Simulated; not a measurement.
# H-type WTe2 bilayer (3R stacking) in a perpendicular field, part 3 of 3

Wanted: the out-of-plane response of the H-type WTe2 bilayer (3R stacking). A positive field points along +c.

Plane-wave DFT, PBE-D3(BJ), built-in PAW (the session's first sound run).

So far. Step 8 (Single point, field -0.25 V/Å): The dipole is -0.181 e·Å, -0.186 e·Å from its value without field, and the gap 0.934 eV. Step 9 (Response, atoms held): The induced dipole is that of a conductor 12.62 Å thick.

### Step 10. With spin-orbit coupling, k-mesh 12×12×1

This step: plane-wave DFT, PBE, fully relativistic PAW with spin-orbit coupling.

Heavy atoms split their bands by spin-orbit coupling, so this run uses fully relativistic files and two-component states.

The input, input.yaml:

```yaml
crystal:
  lattice:
    - [3.5088347437, 0.0, 0.0]
    - [-1.7544173718, 3.0387400257, 0.0]
    - [0.0, 0.0, 28.5533263719]
  atoms:
    - { symbol: Te, position: [0.3333333333, 0.6666666667, 0.3151997033] }
    - { symbol: W, position: [0.0, 0.0, 0.3790921654] }
    - { symbol: Te, position: [0.3333333333, 0.6666666667, 0.4428391181] }
    - { symbol: Te, position: [0.6666666667, 0.3333333333, 0.55709755] }
    - { symbol: W, position: [0.3333333333, 0.6666666667, 0.6209796396] }
    - { symbol: Te, position: [0.6666666667, 0.3333333333, 0.6848002967] }
kpoints:
  mp_grid: { grid: [12, 12, 1] }
  band_path:
    path: [[0, 0, 0], [0.5, 0, 0], [0.33333333, 0.33333333, 0], [0, 0, 0]]
    npoints: 16
hamiltonian:
  xc: pbe
  pseudopotentials: { kind: paw_fr }
magnetization:
  noncollinear: true
  spin_orbit: true
scf:
  occupations: { method: fermi_dirac, width: 0.05 }
  convergence: { dr2_threshold: 1.0e-09 }
efield:
  axis: 3
  dipole_correction: true
  ramp_position: 0.97
  ramp_width: 0.06
  amplitude: 0
output:
  write_potential: true
  write_density: true
  volumetric_format: npy
```

Started as:

```sh
$ dft run input.yaml --threads 4 --pin off --max-ram 12288MiB --backend cpu --events-out ev --progress --plain --runs-dir out
```

Numbers of over 12 decimals in the logs are rounded to 6 here.

Log:

```text
[...]
non-collinear run that drives no moment, with spin-orbit: no starting moment large enough to seed its density (crystal.atoms[].spin), no starting occupations that ask for one, no magnetisation constraint and no magnetic field, so the semilocal B_xc is pinned to zero
Crystal: 6 atoms, lattice volume = 304.448 Å³
Basis set: ecut = 420 eV, 5897 PW (Γ)
Bands: 112, of which v1, the nominal top of the filled ones, is band 92 counted from 1 (91 counted from 0)
Symmetry: 6 space group operations + 6 with time reversal
[...]
k-points: 19 of 144 (time reversal used)
Projection manifold: j_resolved (fully-relativistic pseudo-atomic orbitals)
[...]
SCF iter   1: F=—  HF=-48750.614391 eV  |F-HF|=—  |Δ(HF+E_count)|=         —  Δρ=2.04e-2  dr2=4.72e0  dr2_m=0.00e0 (ungated)  ethr=3.10e-3  |M|=0.00e0 ∫|m|=0.00e0 μB  |m|>n=0.0e0 m-floor=0.0e0 τ_xc=0.0e0  β_m=0.30  p=0.000 e·Å  D=7.99e-9 V/Å  ΔV_dip=-0.00 eV  dr2_dipole=1.41e-4  V_vac-E_F(+/−)=5.59/5.59 eV  ⟨swp⟩=10.3  Hψ=11243  notcnv=0  defer=20
[...]
spin=Noncollinear: Resta preconditioning applied to the charge; magnetization (m_x, m_y, m_z) channels mix plain (no charge-response kernel on spin).
SCF iter   2: F=—  HF=-48750.033269 eV  |F-HF|=—  |Δ(HF+E_count)|=   5.81e-1  Δρ=1.42e-2  dr2=9.17e-1  dr2_m=0.00e0 (ungated)  ethr=3.10e-3  |M|=0.00e0 ∫|m|=0.00e0 μB  |m|>n=0.0e0 m-floor=0.0e0 τ_xc=0.0e0  β_m=0.40  p=0.002 e·Å  D=1.05e-3 V/Å  ΔV_dip=-0.03 eV  dr2_dipole=6.83e-5  V_vac-E_F(+/−)=4.75/4.78 eV  ⟨swp⟩=2.8  Hψ=2729  notcnv=0  defer=178
[...]
SCF iter  14: F=-48749.821310 eV  HF=-48749.821310 eV  |F-HF|=7.28e-11  |Δ(HF+E_count)|=  2.55e-10  Δρ=1.77e-7  dr2=2.38e-10  dr2_m=0.00e0 (ungated)  ethr=1.09e-12  |M|=0.00e0 ∫|m|=0.00e0 μB  |m|>n=0.0e0 m-floor=0.0e0 τ_xc=0.0e0  p=0.005 e·Å  D=2.72e-3 V/Å  ΔV_dip=-0.08 eV  dr2_dipole=2.14e-11  V_vac-E_F(+/−)=3.95/4.03 eV  ⟨swp⟩=13.1  Hψ=8591  notcnv=0
SCF 1 converged in 14 iterations: F = -48749.821310 eV  dr2 = 2.38e-10
[...]
SCF converged after 14 iterations
Magnetization: |M| = 0.0000 μB,  M = (+0.0000, +0.0000, +0.0000) μB
Absolute magnetization: 0.0000 μB (∫|m|)
  site 0: m = (+0.0000, +0.0000, +0.0000) μB, |m| = 0.0000 μB  (R = 1.12 Å)
  site 1: m = (+0.0000, +0.0000, +0.0000) μB, |m| = 0.0000 μB  (R = 1.12 Å)
  site 2: m = (+0.0000, +0.0000, +0.0000) μB, |m| = 0.0000 μB  (R = 1.12 Å)
  site 3: m = (+0.0000, +0.0000, +0.0000) μB, |m| = 0.0000 μB  (R = 1.12 Å)
  site 4: m = (+0.0000, +0.0000, +0.0000) μB, |m| = 0.0000 μB  (R = 1.12 Å)
  site 5: m = (+0.0000, +0.0000, +0.0000) μB, |m| = 0.0000 μB  (R = 1.12 Å)
Free energy (F): -48749.821310 eV
[...]
Internal energy: -48749.821289 eV  (E = F + TS)
E sigma→0 (E₀):  -48749.821300 eV
Entropy (-TS):   -0.000022 eV (-0.004 meV/atom)
Fermi energy:    4.622718 eV
Dipole field:    D = 0.002728 V/Å  (p = 0.004590 e·Å, saw-weighted, corrected)
Work function:   Φ+ = 3.9547 eV   Φ− = 4.0325 eV
[...]
--- Band table (eV; the first three rows and the last of 19) ---
  k-point 0: bands = [... 88 lower, 3.4124, 3.4124, 4.1071, 4.1071, 6.6952, 6.6952, 6.8282, 6.8282, ... 16 higher]
  k-point 1: bands = [... 88 lower, 3.4138, 3.4480, 4.0339, 4.0452, 6.5641, 6.5748, 6.6496, 6.6819, ... 16 higher]
  k-point 2: bands = [... 88 lower, 3.3057, 3.3358, 3.7002, 3.7200, 5.9192, 5.9332, 6.1285, 6.1452, ... 16 higher]
  k-point 18: bands = [... 88 lower, 3.7110, 3.8130, 4.1864, 4.2930, 5.0759, 5.1449, 5.1516, 5.2148, ... 16 higher]
```

It took 1.7 min on 4 threads of AMD EPYC 9R14 (Zen 4), shared host; peak memory 3.2 GiB; 6.7 min of CPU time.

This step gave:

```
dipole along the normal            : 0.004590 e·Å
gap along the path                 : 0.7051 eV
smallest direct gap along the path : 0.7829 eV
step between the vacuum levels     : -0.07786 eV
ionisation energy, upper face      : 4.284 eV
electron affinity, upper face      : 3.579 eV
ionisation energy, lower face      : 4.362 eV
gap, the smaller of path and mesh  : 0.7051 eV
```

The electronic bands at the labelled points (eV, zero at the Fermi level of the run, which the smearing sets inside the gap):

| point | band 89 | band 90 | band 91 | band 92 | band 93 | band 94 | band 95 | band 96 |
| --- | --- | --- | --- | --- | --- | --- | --- | --- |
| Γ | -1.21 | -1.21 | -0.52 | -0.52 | 2.07 | 2.07 | 2.21 | 2.21 |
| halfway | -1.52 | -1.49 | -1.35 | -1.34 | 0.82 | 0.84 | 1.16 | 1.19 |
| M | -1.14 | -1.14 | -0.95 | -0.95 | 1.08 | 1.08 | 1.15 | 1.15 |
| halfway | -1.19 | -1.07 | -0.81 | -0.68 | 0.91 | 0.98 | 1.08 | 1.16 |
| K | -0.91 | -0.81 | -0.44 | -0.33 | 0.45 | 0.52 | 0.53 | 0.59 |
| halfway | -1.37 | -1.28 | -1.07 | -1.02 | 0.54 | 0.59 | 0.80 | 0.91 |
| Γ | -1.21 | -1.21 | -0.52 | -0.52 | 2.07 | 2.07 | 2.21 | 2.21 |

The gap is 0.71 eV, with the valence edge 4.28 eV and the conduction edge 3.58 eV under the upper vacuum level.

### Step 11. With spin-orbit coupling, k-mesh 12×12×1, field 0.2 V/Å

The same in a field along the normal.

Edit input.yaml of step 10 so:

```diff
@@ -14,5 +14,3 @@
   mp_grid: { grid: [12, 12, 1] }
-  band_path:
-    path: [[0, 0, 0], [0.5, 0, 0], [0.33333333, 0.33333333, 0], [0, 0, 0]]
-    npoints: 16
+  band_path: { path: [[0, 0, 0], [0.12, 0, 0]], npoints: 24 }
 hamiltonian:
@@ -29,5 +27,5 @@
   dipole_correction: true
-  ramp_position: 0.97
-  ramp_width: 0.06
-  amplitude: 0
+  ramp_position: 0.9678
+  ramp_width: 0.0644
+  amplitude: 0.2
 output:
```

Log:

```text
[...]
Crystal: 6 atoms, lattice volume = 304.448 Å³
Basis set: ecut = 420 eV, 5897 PW (Γ)
Bands: 112, of which v1, the nominal top of the filled ones, is band 92 counted from 1 (91 counted from 0)
Symmetry: 6 space group operations + 6 with time reversal
[...]
k-points: 19 of 144 (time reversal used)
[...]
k-point 0: bands = [... 88 lower, 3.4132, 3.4132, 4.1041, 4.1041, 6.6940, 6.6940, 6.8284, 6.8284, ... 16 higher]
  k-point 1: bands = [... 88 lower, 3.4036, 3.4588, 4.0356, 4.0368, 6.5658, 6.5659, 6.6570, 6.6770, ... 16 higher]
  k-point 2: bands = [... 88 lower, 3.2982, 3.3485, 3.6998, 3.7106, 5.9043, 5.9466, 6.1125, 6.1349, ... 16 higher]
  k-point 18: bands = [... 88 lower, 3.7504, 3.7695, 4.2313, 4.2456, 5.0889, 5.1330, 5.1541, 5.2038, ... 16 higher]
[key lines of the parts left out:]
SCF converged after 14 iterations
Magnetization: |M| = 0.0000 μB,  M = (+0.0000, +0.0000, +0.0000) μB
Free energy (F): -48749.837126 eV
Fermi energy:    4.613997 eV
Dipole field:    D = 0.091297 V/Å  (p = 0.153606 e·Å, saw-weighted, corrected)
```

Wall time 78 s (4 threads); peak memory 3.2 GiB.

Numbers from this step:

```
dipole along the normal            : 0.1536 e·Å
gap along the path                 : 2.224 eV
smallest direct gap along the path : 2.396 eV
gap, the smaller of path and mesh  : 0.8016 eV
```

The dipole is 0.154 e·Å, and the gap 0.802 eV.

### Step 12. Spin splitting near the zone centre

This step: plane-wave DFT, PBE, fully relativistic PAW with spin-orbit coupling; spin splitting near the zone centre.

Levels that meet at the zone centre are followed outwards; a split that grows in proportion to k gives the Rashba parameter as ΔE/2k.

Numbers from this step:

- largest split over 2k that stays linear in k: 0.5578 eV Å

Groups of levels that meet at the zone centre and whose split, tested at two k, grows in proportion to k or stays under 1 meV; groups that fail this test are left out. Spin splitting, by row:

| level at the first point (eV from the Fermi level) | states | split at k = 0.031 1/A (eV) | split over 2k (eV Å) |
| --- | --- | --- | --- |
| -2.304 | 2 | 0.0024 | 0.03869 |
| -1.906 | 2 | 0.0346 | 0.5578 |
| -1.731 | 2 | 0.0023 | 0.03708 |
| -1.201 | 2 | 0.0091 | 0.1467 |
| -0.5099 | 2 | 3.00e-4 | 0 |
| 2.08 | 2 | 0.0014 | 0.02257 |
| 2.214 | 2 | 4.00e-4 | 0 |
| 2.481 | 2 | 0.0161 | 0.2596 |

### Step 13. Varying the input: scf.convergence.dr2_threshold = 1e-11

This step: plane-wave DFT, PBE-D3(BJ), built-in PAW.

A run with a changed input: it repeats the earlier run at 0.03 V/Å with scf.convergence.dr2_threshold from 1e-10 to 1e-11.

input.yaml, the sections that differ from step 11:

```yaml
kpoints:
  mp_grid: { grid: [18, 18, 1] }
  band_path:
    path: [[0, 0, 0], [0.5, 0, 0], [0.33333333, 0.33333333, 0], [0, 0, 0]]
    npoints: 16
hamiltonian:
  xc: pbe
  dispersion: d3bj
scf:
  occupations: { method: fermi_dirac, width: 0.05 }
  convergence: { dr2_threshold: 1.0e-11 }
efield:
  axis: 3
  dipole_correction: true
  ramp_position: 0.97
  ramp_width: 0.06
  amplitude: 0.03
# crystal, output: as in step 11
# magnetization: removed
```

Log:

```text
[...]
Crystal: 6 atoms, lattice volume = 304.448 Å³
Basis set: ecut = 420 eV, 5897 PW (Γ)
Bands: 56, of which v1, the nominal top of the filled ones, is band 46 counted from 1 (45 counted from 0)
Symmetry: 6 space group operations
[...]
k-points: 37 of 324 (time reversal used)
[...]
SCF iter   1: F=—  HF=-48693.332889 eV  |F-HF|=—  |Δ(HF+E_count)|=         —  Δρ=2.04e-2  dr2=4.63e0  ethr=3.10e-3  p=0.024 e·Å  D=1.40e-2 V/Å  ΔV_dip=-0.40 eV  dr2_dipole=1.12e-5  V_vac-E_F(+/−)=5.78/5.39 eV  ⟨swp⟩=12.1  Hψ=9849  notcnv=0  defer=1
[...]
SCF iter  17: F=-48692.556513 eV  HF=-48692.556513 eV  |F-HF|=2.18e-11  |Δ(HF+E_count)|=  1.46e-11  Δρ=8.86e-9  dr2=7.27e-13  ethr=1.00e-12  p=0.027 e·Å  D=1.60e-2 V/Å  ΔV_dip=-0.46 eV  dr2_dipole=1.58e-14  V_vac-E_F(+/−)=4.24/3.91 eV  ⟨swp⟩=2.0  Hψ=3549  notcnv=0
SCF 1 converged in 17 iterations: F = -48692.556513 eV  dr2 = 7.27e-13
[...]
SCF converged after 17 iterations
Free energy (F): -48692.556513 eV
[...]
Internal energy: -48692.556511 eV  (E = F + TS)
E sigma→0 (E₀):  -48692.556512 eV
Entropy (-TS):   -0.000002 eV (-0.000 meV/atom)
Fermi energy:    4.533767 eV
Dipole field:    D = 0.015967 V/Å  (p = 0.026863 e·Å, saw-weighted, corrected)
Work function:   not extracted (applied field tilts the vacuum); planar V_es + V_field profile in the machine report
[...]
--- Band table (eV; the first three rows and the last of 37) ---
  k-point 0: bands = [... 42 lower, 3.1508, 3.1508, 3.1863, 4.0005, 7.0436, 7.0436, 7.1853, 7.1853, ... 6 higher]
  k-point 1: bands = [... 42 lower, 3.0820, 3.1414, 3.2217, 3.9839, 6.8701, 6.9926, 7.0616, 7.0941, ... 6 higher]
  k-point 2: bands = [... 42 lower, 2.9590, 3.1364, 3.2356, 3.8841, 6.4765, 6.5523, 6.5978, 6.7316, ... 6 higher]
  k-point 36: bands = [... 42 lower, 1.9202, 2.0309, 3.9294, 4.0111, 5.1434, 5.1925, 5.8469, 5.9485, ... 6 higher]
```

Wall time 19 s (4 threads); peak memory 1.1 GiB.

Numbers from this step:

```yaml
dipole_along_the_normal: 0.02686 e·Å
gap_along_the_path: 1.062 eV
smallest_direct_gap_along_the_path: 1.132 eV
gap_the_smaller_of_path_and_mesh: 1.062 eV
```

The electronic bands at the labelled points (eV, zero at the Fermi level of the run, which the smearing sets inside the gap):

| point | band 43 | band 44 | band 45 | band 46 | band 47 | band 48 | band 49 | band 50 |
| --- | --- | --- | --- | --- | --- | --- | --- | --- |
| Γ | -1.38 | -1.38 | -1.35 | -0.53 | 2.51 | 2.51 | 2.65 | 2.65 |
| halfway | -1.70 | -1.62 | -1.57 | -1.39 | 0.89 | 1.25 | 1.61 | 1.81 |
| M | -1.65 | -1.54 | -1.12 | -0.93 | 1.26 | 1.31 | 1.45 | 1.63 |
| halfway | -2.57 | -2.34 | -0.93 | -0.81 | 1.09 | 1.15 | 1.71 | 1.81 |
| K | -2.61 | -2.50 | -0.60 | -0.52 | 0.61 | 0.66 | 1.31 | 1.41 |
| halfway | -1.80 | -1.54 | -1.18 | -1.16 | 0.63 | 0.92 | 1.41 | 1.46 |
| Γ | -1.38 | -1.38 | -1.35 | -0.53 | 2.51 | 2.51 | 2.65 | 2.65 |

| quantity | this run | earlier run | difference |
| --- | --- | --- | --- |
| dipole along the normal (e·Å) | 0.02686 | 0.02687 | -3.8e-6 |
| gap along the path (eV) | 1.062 | 1.062 | -3.0e-6 |
| smallest direct gap along the path (eV) | 1.132 | 1.132 | -4.0e-6 |

Nothing in the table moves by 0.01 in its unit (for the dipole 0.5 % and 5e-5 e·Å). The run took 17 SCF cycles against 15.

On this path the gap is indirect, 1.06 eV, with the valence top at K and the conduction bottom between K and Γ. The least direct gap is 1.13 eV.

### Step 14. A changed input

An input spoilt on purpose, to show how the run answers: it repeats the earlier run at 0.03 V/Å with efield.ramp_width from 0.06 to 0.9, and scf.max_iter set to 60.

Edit input.yaml of step 13 so:

```diff
@@ -22,3 +22,4 @@
   occupations: { method: fermi_dirac, width: 0.05 }
-  convergence: { dr2_threshold: 1.0e-11 }
+  convergence: { dr2_threshold: 1.0e-10 }
+  max_iter: 60
 efield:
@@ -27,3 +28,3 @@
   ramp_position: 0.97
-  ramp_width: 0.06
+  ramp_width: 0.9
   amplitude: 0.03
```

Log:

```text
Engine: dft, x86_64-unknown-linux-gnu
Pseudopotentials: kind: paw
Pseudopotential: Te, paw, valence charge 16, recommended cutoff 420 eV (normal), Te.paw
Pseudopotential: W, paw, valence charge 14, recommended cutoff 420 eV (normal), W.paw
Functional definition: PBE
  parameter kappa = 0.804
  parameter beta = 0.066725
  exchange = pbe_x(kappa = kappa, mu = beta*pi^2/3)
  correlation = pbe_c(beta = beta)
Crystal: 6 atoms, lattice volume = 304.448 Å³
Basis set: ecut = 420 eV, 5897 PW (Γ)
Bands: 56, of which v1, the nominal top of the filled ones, is band 46 counted from 1 (45 counted from 0)
Symmetry: 6 space group operations
Space group: P3m1 (ITA 156), of the structure as read, at distance tolerance 6.7e-5 Å
k-points: 37 of 324 (time reversal used)
Non-local potential: Te, projectors of the file, l = 0: 2, l = 1: 2, l = 2: 2, l = 3: 2
Non-local potential: W, projectors of the file, l = 0: 3, l = 1: 2, l = 2: 2, l = 3: 1
PAW form: soft (Blöchl's): semilocal exchange-correlation on the pseudo side does not see the compensation charge
PAW one-centre angular grid: Te, 590 points (default); XC on 64 Gauss nodes
PAW one-centre angular grid: W, 590 points (default); XC on 64 Gauss nodes
Initial density: superposition of atomic densities (neutral atoms: chi_scale 0, normalization atom, screened)
Initial wavefunctions: pseudopotential atomic-orbital guess
Functional: x = pbe(κ = 0.804, μ = 0.219515), c = pbe(β = 0.066725)
Error: efield: ion 0 (Te) at fractional coordinate 0.3152 along the field axis lies inside the sawtooth ramp with 2 of the planes that the density is read on at each end, [0.9596, 0.8804] — the ramp must sit in vacuum (an ion there feels the fictitious reversed slope); set or move the ramp (efield.ramp_position / ramp_width) or move the geometry
```

Wall time 0.29 s (4 threads); peak memory 0.52 GiB.

The input was rejected at the start.

The program's message: “Error: efield: ion 0 (Te) at fractional coordinate 0.3152 along the field axis lies inside the sawtooth ramp with 2 of the planes that the density is read on at each end, [0.9596, 0.8804] — the ramp m …”

The fault put into the input: a ramp so wide that it reaches the atoms.

### Step 15. Summary of results

```yaml
gap_without_field: 1.05 eV
ionisation_energy_upper_face: 4.56 eV
electron_affinity_upper_face: 3.51 eV
step_between_the_vacuum_levels: -0.0773 eV
equivalent_conductor_thickness_atoms_held: 12.6 Å
largest_split_over_2k_that_stays_linear_in_k_at_0p2_v_a: 0.558 eV Å
```

**Reading.** The induced dipole equals that of a perfect conductor 12.62 Å thick, while the outer atoms lie 10.55 Å apart; an out-of-plane ε follows only once a thickness t is chosen, by 1 − 1/ε = 12.62 Å / t. The two faces differ: the vacuum level above lies 0.08 eV lower than the one below. The gap goes from 1.05 eV to 0.93 eV at -0.25 V/Å. Semilocal functionals give gaps that are too small, and excitons are not included. The field series itself is without spin-orbit coupling.

[Logs are printed without paths, hosts, clocks, repeated set-up lines and the standing remarks that a program may print on its own settings, such as how far it seeks lower states.]

[Hosts, paths, dates, database ids (printed as entryN), source tags and the programs' standing remarks are cut or masked in the printed files.]

[Maps of the electrostatic potential energy from the program leave out the sawtooth potential of an applied field or a dipole correction, so their vacuum need not be flat; planar profiles and work functions include it.]
